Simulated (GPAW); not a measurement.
# Cl/Ni(110): work function by functional and basis, part 2 of 2

Aim: the work function of both faces of Cl/Ni(110), and its spread over functionals and bases.

GPAW 26.7.0; GPAW, PAW setups; slab in vacuum, relaxation (the session's first sound run).

So far, upper work function (eV): step 2 (relaxation, PBE, GPAW) 5.01; step 3 (the slab's potential, PBE, GPAW) 5.01; step 4 (OptPBE vdW: xc = "optPBE-vdW", GPAW, PAW setups, GPAW) 5.27; step 5 (self-consistent run: xc = "vdW-DF2", GPAW, PAW setups, GPAW) 5.47; step 6 (self-consistent run: xc = "revPBE") 4.89.

### Step 7. Self-consistent run: xc = "LDA"

The same geometry under LDA, to see how far the functional moves the levels against the vacuum.

run.py reads:

```python
import json
import numpy as np
from ase import Atoms
from gpaw import GPAW, PW

slab = Atoms(
    ['Ni', 'Ni', 'Ni', 'Ni', 'Ni', 'Cl'],
    positions=[
        [0.00000, 0.00000, 8.00000],
        [1.76000, 1.24451, 9.24451],
        [0.00000, 0.00000, 10.48902],
        [1.76000, 1.24451, 11.72300],
        [0.00000, 0.00000, 12.99591],
        [1.76000, 0.00000, 14.62228]],
    cell=[[3.52, 0.0, 0.0], [0.0, 2.48902, 0.0], [0.0, 0.0, 22.56974]],
    pbc=[True, True, False],
    magmoms=[0.7, 0.7, 0.7, 0.7, 0.7, 0.0])

slab.calc = GPAW(mode=PW(400), xc='LDA', kpts={'size': (9, 13, 1), 'gamma': True},
                 occupations={'name': 'fermi-dirac', 'width': 0.1}, nbands='160%',
                 convergence={'density': 1e-05}, maxiter=200,
                 poissonsolver={'dipolelayer': 'xy'},
                 symmetry={'tolerance': 1e-3}, txt='slab.txt')
result = {}
energy = slab.get_potential_energy()
fermi = slab.calc.get_fermi_level()
v = slab.calc.get_electrostatic_potential().mean((0, 1)) - fermi
n = slab.calc.get_pseudo_density().mean((0, 1))
L = slab.cell[2, 2]
z = np.arange(len(v)) * L / len(v)
low, high = slab.positions[:, 2].min(), slab.positions[:, 2].max()
below, above = np.interp([low - 5.8, high + 5.8], z, v)
slopes = [np.interp(x, z, np.gradient(v, z)) for x in (low - 5.8, high + 5.8)]
eps = np.array([[slab.calc.get_eigenvalues(k, s) for k in range(len(slab.calc.get_ibz_k_points()))]
                for s in range(slab.calc.get_number_of_spins())]) - fermi
top, bottom = eps[eps < 0].max(), eps[eps > 0].min()
dipole = slab.get_dipole_moment()[2]
print(f'energy {energy:.4f} eV, Fermi level {fermi:.4f} eV, dipole {dipole:.5f} e A')
print(f'potential 5.8 A off the faces, from the Fermi level: lower {below:.4f} eV, upper {above:.4f} eV')
print(f'slope of the potential there: lower {slopes[0]:.5f}, upper {slopes[1]:.5f} eV/A')
print(f'nearest levels on the mesh: {top:.4f} and {bottom:.4f} eV')
print('magnetic moment', round(slab.get_magnetic_moment(), 3))
result.update(energy=energy, fermi=fermi, dipole=dipole, below=below, above=above, slopes=slopes, edges=[top, bottom],
              z=z.tolist(), v=v.tolist(), n=n.tolist(), positions=slab.positions.tolist(),
              forces=slab.get_forces(apply_constraint=False).tolist(), moments=slab.get_magnetic_moments().tolist())
json.dump(result, open('result.json', 'w'))
```

The run is started by

```sh
$ OMP_NUM_THREADS=1 OPENBLAS_NUM_THREADS=1 python run.py
```

What it wrote:

```text
energy -41.9035 eV, Fermi level -0.4004 eV, dipole -0.02258 e A
potential 5.8 A off the faces, from the Fermi level: lower 4.8526 eV, upper 5.3206 eV
slope of the potential there: lower 0.00001, upper 0.00003 eV/A
nearest levels on the mesh: -0.0019 and 0.0001 eV
magnetic moment 3.381
```

Wall time 34 min (1 thread of Arm Neoverse N1, shared host); peak memory 0.5 GiB.

This step gave:

```yaml
dipole_along_the_normal: -0.02258 e·Å
levels_nearest_the_fermi_level_on_the_mesh: -0.001892, 1.31e-4 eV from the Fermi level
upper_work_function: 5.321 eV
lower_work_function: 4.853 eV
site_moments: 0.7590, 0.6720, 0.6367, 0.6752, 0.7400, 0.02435 μB
sum_of_the_site_moments: 3.507 μB
```

The electrostatic potential energy of an electron (without an applied field's), less the Fermi level, planar mean oscillates, so the rows of the table below give means over windows of 1.29 Å about each position, cut where the curve ends. Its maxima inside the range that stand out by 2 % of the span (Å: eV): 8.6: -5.36, 9.9: -5.65, 11.1: -5.73, 12.4: -5.19, 13.8: -1.58. Its minima: 8.1: -9.97, 9.2: -10.6, 10.5: -10.6, 11.7: -10.6, 13.0: -10.3, 14.6: -18.9.

The electrostatic potential energy of an electron (without an applied field's), less the Fermi level, planar mean by z; means over each step:

```tsv
z (Å)	electrostatic potential energy of an electron (without an applied field's), less the Fermi level, planar mean (eV)
0.65	4.89
1.94	4.85
3.23	4.85
4.52	4.85
5.80	4.70
7.10	0.865
8.38	-7.66
9.68	-8.13
10.96	-8.20
12.25	-7.84
13.54	-5.31
14.84	-9.41
16.12	4.68
17.41	5.31
18.71	5.32
20.00	5.32
21.29	5.32
```

The upper face's work function is 5.321 eV, against 5.009 eV in the first plane-wave PBE run at this geometry.

### Step 8. Self-consistent run: xc = "RPBE"

The same geometry under RPBE, to see how far the functional moves the levels against the vacuum.

Edit run.py of step 7 so:

```diff
@@ -18,3 +18,3 @@
 
-slab.calc = GPAW(mode=PW(400), xc='LDA', kpts={'size': (9, 13, 1), 'gamma': True},
+slab.calc = GPAW(mode=PW(400), xc='RPBE', kpts={'size': (9, 13, 1), 'gamma': True},
                  occupations={'name': 'fermi-dirac', 'width': 0.1}, nbands='160%',
```

What it wrote:

```text
energy -33.7116 eV, Fermi level 0.1268 eV, dipole -0.02859 e A
potential 5.8 A off the faces, from the Fermi level: lower 4.3043 eV, upper 4.8964 eV
slope of the potential there: lower -0.00001, upper 0.00003 eV/A
nearest levels on the mesh: -0.0018 and 0.0080 eV
magnetic moment 3.547
```

Wall time 41 min (1 thread); peak memory 0.52 GiB.

Numbers from this step:

```yaml
dipole_along_the_normal: -0.02859 e·Å
levels_nearest_the_fermi_level_on_the_mesh: -0.001819, 0.008019 eV from the Fermi level
upper_work_function: 4.896 eV
lower_work_function: 4.304 eV
site_moments: 0.7982, 0.7119, 0.6737, 0.7193, 0.8234, 0.02426 μB
sum_of_the_site_moments: 3.751 μB
```

The electrostatic potential energy of an electron (without an applied field's), less the Fermi level, planar mean oscillates, so the rows of the table below give means over windows of 1.29 Å about each position, cut where the curve ends. Its maxima inside the range that stand out by 2 % of the span (Å: eV): 8.6: -6.02, 9.9: -6.32, 11.1: -6.39, 12.4: -5.88, 13.8: -2.16. Its minima: 8.1: -10.5, 9.2: -11.2, 10.5: -11.2, 11.7: -11.2, 13.0: -11.0, 14.6: -19.3.

The electrostatic potential energy of an electron (without an applied field's), less the Fermi level, planar mean by z; means over each step:

```tsv
z (Å)	electrostatic potential energy of an electron (without an applied field's), less the Fermi level, planar mean (eV)
0.65	4.35
1.94	4.30
3.23	4.30
4.52	4.30
5.80	4.14
7.10	0.285
8.38	-8.28
9.68	-8.78
10.96	-8.84
12.25	-8.50
13.54	-5.90
14.84	-9.82
16.12	4.26
17.41	4.89
18.71	4.90
20.00	4.90
21.29	4.90
```

The upper face's work function is 4.896 eV, against 5.009 eV in the first plane-wave PBE run at this geometry.

### Step 9. Real-space grid: mode = "fd"

A real-space grid is a second complete basis, so it checks the plane-wave result.

Edit run.py of step 8 so:

```diff
@@ -3,3 +3,3 @@
 from ase import Atoms
-from gpaw import GPAW, PW
+from gpaw import GPAW
 
@@ -18,3 +18,3 @@
 
-slab.calc = GPAW(mode=PW(400), xc='RPBE', kpts={'size': (9, 13, 1), 'gamma': True},
+slab.calc = GPAW(mode='fd', h=0.18, xc='PBE', kpts={'size': (9, 13, 1), 'gamma': True},
                  occupations={'name': 'fermi-dirac', 'width': 0.1}, nbands='160%',
```

What it wrote:

```text
energy -36.6498 eV, Fermi level -4.7444 eV, dipole -0.02560 e A
potential 5.8 A off the faces, from the Fermi level: lower 4.4800 eV, upper 5.0088 eV
slope of the potential there: lower -0.00004, upper 0.00000 eV/A
nearest levels on the mesh: -0.0002 and 0.0034 eV
magnetic moment 3.52
```

It took 2.1 h on 1 thread; peak memory 2.8 GiB.

This step gave:

| Property | Result |
| --- | --- |
| dipole along the normal | -0.02560 e·Å |
| levels nearest the Fermi level on the mesh | -1.77e-4, 0.003442 eV from the Fermi level |
| upper work function | 5.009 eV |
| lower work function | 4.480 eV |
| site moments | 0.7911, 0.7032, 0.6664, 0.7107, 0.8089, 0.02483 μB |
| sum of the site moments | 3.705 μB |

The electrostatic potential energy of an electron (without an applied field's), less the Fermi level, planar mean oscillates, so the rows of the table below give means over windows of 1.27 Å about each position, cut where the curve ends. Its maxima inside the range that stand out by 2 % of the span (Å: eV): 8.6: -5.86, 9.8: -6.18, 11.1: -6.19, 12.4: -5.72, 13.8: -2.01. Its minima: 8.0: -10.4, 9.3: -11.0, 10.5: -11.1, 11.7: -11.0, 13.0: -10.8, 14.7: -19.0.

The electrostatic potential energy of an electron (without an applied field's), less the Fermi level, planar mean by z; means over each step:

```tsv
z (Å)	electrostatic potential energy of an electron (without an applied field's), less the Fermi level, planar mean (eV)
0.64	4.49
1.91	4.48
3.17	4.48
4.45	4.47
5.71	4.35
6.98	1.38
8.26	-7.90
9.53	-8.54
10.79	-8.61
12.06	-8.32
13.33	-6.51
14.61	-10.8
15.88	3.55
17.15	4.99
18.42	5.01
19.69	5.01
20.96	5.01
22.23	5.01
```

The upper face's work function is 5.009 eV, against 5.009 eV in the first plane-wave PBE run at this geometry.

### Step 10. Atomic orbitals: mode = "lcao"

Atom-centred orbitals end a few angstrom from the surface, which tests how much the density's tail matters.

Edit run.py of step 9 so:

```diff
@@ -18,4 +18,4 @@
 
-slab.calc = GPAW(mode='fd', h=0.18, xc='PBE', kpts={'size': (9, 13, 1), 'gamma': True},
-                 occupations={'name': 'fermi-dirac', 'width': 0.1}, nbands='160%',
+slab.calc = GPAW(mode='lcao', basis='dzp', h=0.18, xc='PBE', kpts={'size': (9, 13, 1), 'gamma': True},
+                 occupations={'name': 'fermi-dirac', 'width': 0.1}, nbands='120%',
                  convergence={'density': 1e-05}, maxiter=200,
```

What it wrote:

```text
energy -34.1817 eV, Fermi level -4.7109 eV, dipole -0.02553 e A
potential 5.8 A off the faces, from the Fermi level: lower 4.4473 eV, upper 4.9746 eV
slope of the potential there: lower 0.00000, upper 0.00000 eV/A
nearest levels on the mesh: -0.0044 and 0.0003 eV
magnetic moment 3.503
```

Run time: 2.3 h. Hardware: 1 thread; peak memory 0.43 GiB.

Numbers from this step:

```yaml
dipole_along_the_normal: -0.02553 e·Å
levels_nearest_the_fermi_level_on_the_mesh: -0.004418, 3.47e-4 eV from the Fermi level
upper_work_function: 4.975 eV
lower_work_function: 4.447 eV
site_moments: 0.7902, 0.6923, 0.6552, 0.7034, 0.8090, 0.02352 μB
sum_of_the_site_moments: 3.674 μB
```

The upper face's work function is 4.975 eV, against 5.009 eV in the first plane-wave PBE run at this geometry.

### Step 11. The ladder

Times are for 1 thread of Arm Neoverse N1, shared host. The runs compared:

```tsv
no.	run	upper work function (eV)	lower work function (eV)	time	memory (GiB)
1	pw	5.009	4.482	29 min	0.51
2	optPBE vdW	5.267	4.667	31 min	0.64
3	vdW DF2	5.468	4.897	41 min	0.64
4	revPBE	4.894	4.326	34 min	0.51
5	LDA	5.321	4.853	34 min	0.5
6	RPBE	4.896	4.304	41 min	0.52
7	fd	5.009	4.480	2.1 h	2.8
8	lcao	4.975	4.447	2.3 h	0.43
```

### Step 12. Side by side

Results and costs are gathered.

This step: comparison of work functions, dipole and cost (GPAW 26.7.0).

Ladder, by row:

```tsv
step	code	work function, upper (eV)	work function, lower (eV)	dipole (e Å)	wall time (s)	peak memory (GiB)	threads
pw	GPAW	5.009	4.482	-0.02544	1746	0.51	1
optPBE-vdW	GPAW	5.267	4.667	-0.02896	1843	0.64	1
vdW-DF2	GPAW	5.468	4.897	-0.02756	2463	0.64	1
revPBE	GPAW	4.894	4.326	-0.02745	2056	0.51	1
LDA	GPAW	5.321	4.853	-0.02258	2063	0.5	1
RPBE	GPAW	4.896	4.304	-0.02859	2487	0.52	1
fd	GPAW	5.009	4.48	-0.0256	7622	2.8	1
lcao	GPAW	4.975	4.447	-0.02553	8280	0.43	1
```

### Step 13. A changed run

One more run, with changed settings.

This step: GPAW, PAW setups; slab in vacuum (GPAW 26.7.0).

Edit run.py of step 10 so:

```diff
@@ -3,3 +3,3 @@
 from ase import Atoms
-from gpaw import GPAW
+from gpaw import GPAW, PW
 
@@ -18,5 +18,5 @@
 
-slab.calc = GPAW(mode='lcao', basis='dzp', h=0.18, xc='PBE', kpts={'size': (9, 13, 1), 'gamma': True},
-                 occupations={'name': 'fermi-dirac', 'width': 0.1}, nbands='120%',
-                 convergence={'density': 1e-05}, maxiter=200,
+slab.calc = GPAW(mode=PW(400), xc='PBE', kpts={'size': (1, 1, 1), 'gamma': True},
+                 occupations={'name': 'fermi-dirac', 'width': 0.1}, nbands='160%',
+                 convergence={'density': 1e-05}, maxiter=100,
                  poissonsolver={'dipolelayer': 'xy'},
```

What it wrote:

```text
energy -42.5634 eV, Fermi level -0.4942 eV, dipole 0.08073 e A
potential 5.8 A off the faces, from the Fermi level: lower 6.5720 eV, upper 4.9058 eV
slope of the potential there: lower -0.00001, upper 0.00005 eV/A
nearest levels on the mesh: -0.0750 and 0.0196 eV
magnetic moment 6.605
```

Wall time 88 s (1 thread); peak memory 0.19 GiB.

The run finished. A setting was moved off its sound value on purpose, so it serves as a test and not as the result.

The fault put into the input: one k-point (kpts = [1, 1]).

Side by side:

```tsv
quantity	this run	sound run	difference
dipole along the normal (e·Å)	0.080730	-0.025438	0.106
upper work function (eV)	4.9058	5.0087	-0.103
lower work function (eV)	6.5720	4.4817	2.09
sum of the site moments (μB)	6.1269	3.7072	2.42
```

The dipole along the normal changes sign: 0.0807 e·Å against -0.0254 e·Å.

### Step 14. Summary of results

```yaml
work_function_upper_and_lower_face: 5.009 and 4.482 eV
dipole_along_the_normal: -0.0254 e Å
```

What this shows: With plane waves and PBE the work function is 5.01 eV on the upper face and 4.48 eV on the lower. The two faces differ by 0.53 eV, the step that the slab's dipole makes (e p/(ε0 A) gives 0.53 eV), so the dipole layer is needed. Over the sound runs of the table the upper face's work function spans 4.894 (revPBE) to 5.468 eV (vdW-DF2). The cell of 8.76 Å² holds one Cl, started on one chosen site; other sites and coverages weren't tried. One magnetic start was tried; another order may lie lower. The in-plane lattice was kept as typed, which isn't the functional's own and leaves some strain; spin-orbit coupling and temperature are left out.

[Logs are printed without paths, hosts, clocks, repeated set-up lines and the standing remarks that a program may print on its own settings, such as how far it seeks lower states.]

[Hosts, paths, dates, database ids (printed as entryN), source tags and the programs' standing remarks are cut or masked in the printed files.]
